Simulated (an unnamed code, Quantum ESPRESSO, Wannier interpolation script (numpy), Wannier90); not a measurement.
# free-standing triangular Pt monolayer, spacing 2.74 A: anisotropy of the anomalous Hall effect

Aim: see how the Hall vector of free-standing triangular Pt monolayer, spacing 2.74 A follows the direction of the moments.

Calculated with the unnamed code; PBE, plane waves, spinors with spin–orbit coupling; Wannier interpolation.

## (1) Set-up

The cell holds 1 atom: 1 Pt. Cell: a = 2.740 Å, b = 2.740 Å, c = 14.000 Å, α = 90.0°, β = 90.0°, γ = 120.0°. model lattice. Vacuum lies along c.

 

## (2) The state with spin–orbit coupling, the unnamed code

Without spin–orbit coupling the anomalous Hall conductivity of a collinear magnet vanishes, so the run uses two-component states. It also sets the energy scale for the windows of the Wannier step. With the coupling on, the direction of the moments lowers the symmetry and decides which components may be finite. A path through the zone is solved too, as a test for the model.

Starting order: parallel moments, majority spin along (0.00, 0.00, 1.00).

Input file input.yaml:

```yaml
crystal:
  lattice:
    - [2.74, 0.0, 0.0]
    - [-1.37, 2.37291, 0.0]
    - [0.0, 0.0, 14.0]
  atoms:
    - { symbol: Pt, position: [0.0, 0.0, 0.5], spin: 0.6, spin_axis: [0.0, 0.0, 1.0] }
kpoints:
  mp_grid: { grid: [9, 9, 1] }
  band_path:
    path:
      - [0.0, 0.0, 0.0]
      - [0.4999999689, 4.15e-08, 0.0]
      - [0.3333333126, 0.3333333955, 0.0]
      - [0.0, 0.0, 0.0]
    npoints: 15
scf:
  occupations: { method: fermi_dirac, width: 0.05 }
  n_extra_bands: 10
  max_iter: 120
hamiltonian:
  xc: pbe
  pseudopotentials: { kind: nc_fr }
magnetization:
  noncollinear: true
  spin_orbit: true
basis:
  ecutwfc: 910.0
output:
  write_bands: true
  eigenvalues: true
checkpoint:
  write: ck
```

On the command line:

```
$ dft run input.yaml --threads 2 --pin off --max-ram 6144MiB --backend cpu --events-out ev --progress --plain --runs-dir out
```

Numbers of over 12 decimals in the logs are rounded to 6 here.

Log:

```text
Warning: basis.ecutwfc = 910 eV is below the records' recommended 1142.878222 eV, and the density's cutoff is lower with it unless basis.ecutrho_ratio is high enough to keep the records' density cutoff: compare with a run at a higher cutoff
scf.n_extra_bands = 10 over 18 filled bands (N_el = 18.0): the run solves 28 bands
Engine: dft, x86_64-unknown-linux-gnu
Pseudopotentials: kind: nc_fr
[...]
k-point 0: bands = [... 14 lower, -3.5940, -3.5803, -1.6995, -1.4885, -1.1464, -0.9320, 0.4130, 0.4247, ... 6 higher]
  k-point 1: bands = [... 14 lower, -3.5239, -3.4638, -2.2105, -2.0434, -1.4312, -1.2239, 1.3304, 1.3723, ... 6 higher]
  k-point 2: bands = [... 14 lower, -2.9380, -2.8663, -2.6142, -2.6035, -1.6085, -1.4131, 2.9006, 2.9378, ... 6 higher]
  k-point 11: bands = [... 14 lower, -3.4534, -3.2927, -1.9015, -1.8796, 4.7352, 4.8134, 6.6477, 6.7074, ... 6 higher]
[key lines of the parts left out:]
SCF converged after 16 iterations
Magnetization: |M| = 0.2151 μB,  M = (-0.0000, -0.0000, +0.2151) μB
Free energy (F): -3558.629460 eV
Fermi energy:    -1.504159 eV
```

The job ended after 45 s (2 threads of Intel Xeon at 2.70GHz, shared host; peak memory 0.71 GiB).

This step gave:

```
Fermi energy  : -1.504 eV
magnetization : 0.2151 μB
```

The largest moment ends at 0.18 μB, far under the largest typed one.

The cutoff lies under the one recommended for these potentials, to save time; total energies need not be converged at it.

## (3) Wannier functions

Hall sums need up to millions of k-points, far too many to solve directly. Wannier functions carry the Hamiltonian from a coarse mesh to any point. States in the frozen window are kept exactly on the mesh, and the wide outer window gives the s and p orbitals states to project on.

Trial orbitals: Pt 6s, Pt 6p and Pt 5d (18 spinor functions). The windows are counted from the Fermi energy of the run before: outer to 38.0 eV above it, frozen to 3.0 eV.

input.yaml, the sections that differ from step 2:

```yaml
kpoints:
  mp_grid: { grid: [9, 9, 1] }
checkpoint:
  read: ck
  post_process_only: true
output:
  wannier:
    kmesh: [6, 6, 1]
    projections:
      - { species: Pt, l: s, shell: 6 }
      - { species: Pt, l: p, shell: 6 }
      - { species: Pt, l: d, shell: 5 }
    seedname: w
    disentanglement: { window: [-8.53, 36.5], frozen_window: [-8.53, 1.5] }
# crystal, scf, hamiltonian, magnetization, basis: as in step 2
```

Log:

```text
[...]
Pt: the file doesn't list 6p, so it is added from the neutral free atom
[...]
Crystal: 1 atoms, lattice volume = 91.025 Å³
Basis set: ecut = 910 eV, 5685 PW (Γ)
Bands: 28, of which v1, the nominal top of the filled ones, is band 18 counted from 1 (17 counted from 0)
Symmetry: 12 space group operations + 12 with time reversal
[...]
k-points: 12 of 81 (time reversal used)
[...]
--- Band table (eV; the first three rows and the last of 12) ---
  k-point 0: bands = [... 14 lower, -3.5940, -3.5803, -1.6995, -1.4885, -1.1464, -0.9320, 0.4130, 0.4247, ... 6 higher]
  k-point 1: bands = [... 14 lower, -3.5239, -3.4638, -2.2105, -2.0434, -1.4312, -1.2239, 1.3304, 1.3723, ... 6 higher]
  k-point 2: bands = [... 14 lower, -2.9380, -2.8663, -2.6142, -2.6035, -1.6085, -1.4131, 2.9006, 2.9378, ... 6 higher]
  k-point 11: bands = [... 14 lower, -3.4534, -3.2927, -1.9015, -1.8796, 4.7352, 4.8134, 6.6477, 6.7074, ... 6 higher]
[key lines of the parts left out:]
Magnetization: |M| = 0.2151 μB,  M = (-0.0000, -0.0000, +0.2151) μB
Free energy (F): -3558.629460 eV
Fermi energy:    -1.504159 eV
```

The job ended after 3.8 min (2 threads; peak memory 1.9 GiB).

The run warns that some states missed the solver's threshold; the test on the path below shows whether that reached the model.

The run wrote the overlaps, projections and energies for the next step.

## (4) Interpolation on dense meshes

Now the model is summed over the zone. Several meshes show the convergence; the finer ones use the symmetry of the state to skip equivalent points.

A script picks the subspace from the projections, lowers the spread by a short descent, and takes spin and orbital operators from the orthonormalised projections. Pairs of states closer than 0.02 eV are damped in the spin and orbital sums (the key broadening serves the optics alone). Meshes are rounded to multiples of the Wannier mesh, and the results are averaged over the point group, which imposes its zeros and equalities. The tops of the windows are set anew from the energies on the Wannier mesh. The cell holds 14.0 Å along the normal, vacuum included. Logs give S/cm of that cell; tables and results give the sheet's conductance, and components with a current or field along the normal have no meaning. The axis is that of the majority spin, which the programs print as a positive magnetization.

Input file berry.in:

```
seed = w
model = projections
fermi_energy = -1.50416
temperature = 300
threads = 2
electrons = 10
moments = 0.000 -0.000 0.185
meshes = 66 66 1  150 150 1  222 222 1
reduce_mesh = true
outer_window = -8.53 36.05
frozen_window = -8.53 1.50
subspace_iterations = 15
spread_steps = 150
start = atomic
broadening = 0.1
plane = -0.5 -0.5 -0.0  1 0 0  0 1 0
plane_points = 61
node_window = 0.2
node_mesh = 14
tight_binding_limit = true
bands_file = bands.tsv
path = 0 0 0  0.49999997 4.15e-08 0  0.33333331 0.3333334 0  0 0 0
check_window = 1.5
```

On the command line:

```
$ python berry.py berry.in
```

Log:

```text
Wannier interpolation of Berry-phase quantities

 bands 116, functions 18, k-points 36 (6 6 1), neighbours 8
 states in the outer window: 88 to 107; frozen: 10 to 14
 subspace: Omega_I = 15.2469 A^2 after 15 iterations; least singular value of the projections 6.49e-02; spread descent 14 steps; share on the trial orbitals 0.9310
 total spread 25.0446 A^2
   n      centre (A)                     spread (A^2)
   1    0.0000    0.0000    7.0000     1.7585
   2    0.0000    0.0000    7.0000     1.7640
   3    0.0000    0.0000    7.0000     2.1509
   4    0.0000    0.0000    7.0000     2.1570
   5    0.0000    0.0000    7.0000     2.1608
   6    0.0000    0.0000    7.0000     2.1742
[...]
sums are averaged over 24 operations of the point group (12 with time reversal)
 Fermi level of the model for 10 electrons at 300 K: -1.5235 eV (-19 meV from the typed one)

 bands on the path within 1.5 eV of the Fermi level: miss against the run's own, r.m.s. 9.4 meV, largest 46 meV (436 levels)
 model ready after 5 s

 anomalous Hall conductivity at the Fermi level (S/cm)
   mesh            T = 0: yz          zx          xy    |  T: yz          zx          xy       seconds   points summed
   66   66    1          0.0         0.0      -358.3  |         0.0         0.0      -339.8       2.3      4356
  150  150    1          0.0         0.0      -360.7  |         0.0         0.0      -340.9       1.6      2340
  222  222    1          0.0         0.0      -356.4  |         0.0         0.0      -340.7       3.1      4788
 mesh 66 66 1: spin Hall z:xy x:yz y:zx     696.1      -0.2       4.9; orbital    1124.4    -172.8    -273.5; Nernst   0.000   0.000  -0.865
 mesh 150 150 1: spin Hall z:xy x:yz y:zx     696.4      -0.1       4.8; orbital    1125.0    -172.8    -271.3; Nernst   0.000   0.000  -0.808
 mesh 222 222 1: spin Hall z:xy x:yz y:zx     696.2       0.0       4.9; orbital    1125.0    -172.7    -271.1; Nernst   0.000   0.000  -0.814
 without the off-diagonal position elements, mesh 150 150 1, at T:         0.0         0.0      -338.8
 largest part removed by the averaging on the shifted mesh 66 66 1 (noise of model and mesh): ahc 0, shc 1, ohc 4

 at the Fermi level, T = 300 K: states below 10.000, density of states 2.155 /eV a cell
 anomalous Nernst conductivity yz zx xy (A/(m K)):     0.000     0.000    -0.814
 plasma energies xx yy zz (eV):    3.417    3.417    0.000
 spin moment of the model (muB):    0.000    0.000    0.186
 orbital moment about the atoms (muB):   0.0000   0.0000   0.0613
 spin Hall conductivity ((hbar/e) S/cm); rows current, columns field
   x         0.0        0.0        0.0
             0.0        0.0        0.0
             0.0       -4.9        0.0
   y         0.0        0.0        0.0
             0.0        0.0        0.0
             4.9        0.0        0.0
   z         0.0      696.2        0.0
          -696.2        0.0        0.0
             0.0        0.0        0.0
 orbital (atom-centred) Hall conductivity ((hbar/e) S/cm); rows current, columns field
   x         0.0        0.0        0.0
             0.0        0.0     -172.7
             0.0      271.1        0.0
   y         0.0        0.0      172.7
             0.0        0.0        0.0
          -271.1        0.0        0.0
   z         0.0     1125.0        0.0
         -1125.0        0.0        0.0
             0.0        0.0        0.0
[...]
curvature map on 61 x 61 points: largest |Omega| x y z (A^2)        0.0        0.0       26.5

 touching points of neighbouring bands within 0.2 eV: 9 found (0 s; the search isn't exhaustive)
    k (fractional)              lower band  E-EF (eV)  Chern number
   0.4559  -0.0695   0.0000        9       0.070 line or unresolved
  -0.0697   0.4564   0.0000        9       0.069 line or unresolved
  -0.0525  -0.2810   0.0000       11       0.137 line or unresolved
  -0.2812  -0.0523   0.0000       11       0.137 line or unresolved
   0.3823   0.0079   0.0000        9       0.181 line or unresolved
   0.0152   0.3805   0.0000        9       0.171 line or unresolved
  -0.1360  -0.1859   0.0000       11       0.008 line or unresolved
  -0.1877  -0.1344   0.0000       11       0.009 line or unresolved
   0.1699   0.1513   0.0000       11      -0.001 line or unresolved

 done after 15 s
```

The job ended after 16 s (2 threads; peak memory 0.33 GiB; 23 s of CPU time).

The model follows the run's bands within 1.5 eV of the Fermi energy to 9.4 meV r.m.s. and 46 meV at worst, inside the 50 and 400 meV that were set as limits.

On the meshes from coarse to fine the Hall conductance at 300 K reads -1.228, -1.232 and -1.231 e²/h. The last step changes it by under 1 %, so at the Fermi energy the sum has settled for this model.

On the meshes from coarse to fine the spin Hall component z:xy at 300 K reads 2.516, 2.517 and 2.516 (hbar/e) e²/h. The last step changes it by under 1 %, so at the Fermi energy the sum has settled for this model.

T = 300 K, mesh [222, 222, 1]. Anomalous Hall conductivity, xy against shift of the Fermi energy, zero at the neutral filling:

```tsv
shift of the Fermi energy (eV)	anomalous Hall conductivity, xy (e²/h)
-1.50	-0.097
-1.40	0.053
-1.30	0.293
-1.20	0.134
-1.10	-0.624
-1.00	-0.382
-0.90	0.197
-0.80	0.266
-0.65	0.27
-0.55	0.463
-0.45	1.10
-0.35	1.26
-0.25	0.239
-0.15	-0.756
-0.05	-1.34
0.00	-1.23
0.05	-0.952
0.15	-0.356
0.25	-0.008
0.35	0.019
0.45	-0.141
0.55	-0.252
0.65	-0.236
0.80	-0.082
0.90	0.039
1.00	0.13
1.10	0.201
1.20	0.251
1.30	0.226
1.40	0.19
1.50	0.158
```

T = 300 K, mesh [222, 222, 1]. The spin Hall conductivity, z:xy by shift of the Fermi energy, zero at the neutral filling:

```tsv
shift of the Fermi energy (eV)	spin Hall conductivity, z:xy ((hbar/e) e²/h)
-1.50	-0.083
-1.35	0.018
-1.20	0.009
-1.05	-0.241
-0.95	0.176
-0.80	1.09
-0.65	1.89
-0.50	2.81
-0.35	3.62
-0.20	3.49
-0.05	2.75
0.00	2.52
0.05	2.29
0.20	1.75
0.35	1.47
0.50	1.41
0.65	1.51
0.80	1.59
0.95	1.55
1.05	1.46
1.20	1.25
1.35	1.02
1.50	0.826
```

## (5) Self-consistent run, the unnamed code

The moments are set along another axis, and the chain is run anew.

Starting order: parallel moments, majority spin along (1.00, 0.00, 0.00).

input.yaml, the sections that differ from step 3:

```yaml
crystal:
  lattice:
    - [2.74, 0.0, 0.0]
    - [-1.37, 2.37291, 0.0]
    - [0.0, 0.0, 14.0]
  atoms:
    - { symbol: Pt, position: [0.0, 0.0, 0.5], spin: 0.6, spin_axis: [1.0, 0.0, 0.0] }
kpoints:
  mp_grid: { grid: [9, 9, 1] }
  band_path:
    path:
      - [0.0, 0.0, 0.0]
      - [0.4999999689, 4.15e-08, 0.0]
      - [0.3333333126, 0.3333333955, 0.0]
      - [0.0, 0.0, 0.0]
    npoints: 15
output:
  write_bands: true
  eigenvalues: true
checkpoint:
  write: ck
# scf, hamiltonian, magnetization, basis: as in step 3
```

On the command line:

```
$ dft run input.yaml --threads 2 --pin off --max-ram 6144MiB --backend cpu --events-out ev --progress --plain --runs-dir out
```

Log:

```text
[...]
Crystal: 1 atoms, lattice volume = 91.025 Å³
Basis set: ecut = 910 eV, 5685 PW (Γ)
Bands: 28, of which v1, the nominal top of the filled ones, is band 18 counted from 1 (17 counted from 0)
Symmetry: 4 space group operations + 4 with time reversal
[...]
k-points: 25 of 81
Projection manifold: j_resolved (fully-relativistic pseudo-atomic orbitals)
[...]
k-point 0: bands = [... 14 lower, -3.6410, -3.5823, -1.6137, -1.6019, -1.0234, -1.0232, 0.4101, 0.4283, ... 6 higher]
  k-point 1: bands = [... 14 lower, -3.5037, -3.5029, -2.1868, -2.0715, -1.4032, -1.2442, 1.3307, 1.3728, ... 6 higher]
  k-point 2: bands = [... 14 lower, -2.9193, -2.8865, -2.6255, -2.5913, -1.5981, -1.4221, 2.8998, 2.9394, ... 6 higher]
  k-point 24: bands = [... 14 lower, -2.7039, -2.5910, -1.9892, -1.9014, 0.6982, 0.7783, 5.8700, 5.8999, ... 6 higher]
[key lines of the parts left out:]
SCF converged after 19 iterations
Magnetization: |M| = 0.1880 μB,  M = (+0.1880, +0.0000, +0.0000) μB
Free energy (F): -3558.629236 eV
Fermi energy:    -1.507477 eV
```

The job ended after 83 s (2 threads; peak memory 0.8 GiB; 2.6 min of CPU time).

Read from the output:

```yaml
fermi_energy: -1.507 eV
magnetization: 0.1880 μB
```

The largest moment ends at 0.16 μB, far under the largest typed one.

(Continued in part 2 of 2.)

[Logs and program files are shortened in this print: banners, set-up blocks, solver, clock and traceback lines can be left out without a mark of their own.]

[Logs are printed without paths, hosts, clocks, repeated set-up lines and the standing remarks that a program may print on its own settings, such as how far it seeks lower states.]

[Hosts, paths, dates, database ids (printed as entryN), source tags and the programs' standing remarks are cut or masked in the printed files.]

[Where a cell is said to come from a database of computed structures, the database is the Materials Project.]

[Lattice constants of own cells that a recipe calls measured were typed without a cited source.]

[This study's Quantum ESPRESSO runs used version 7.5.]
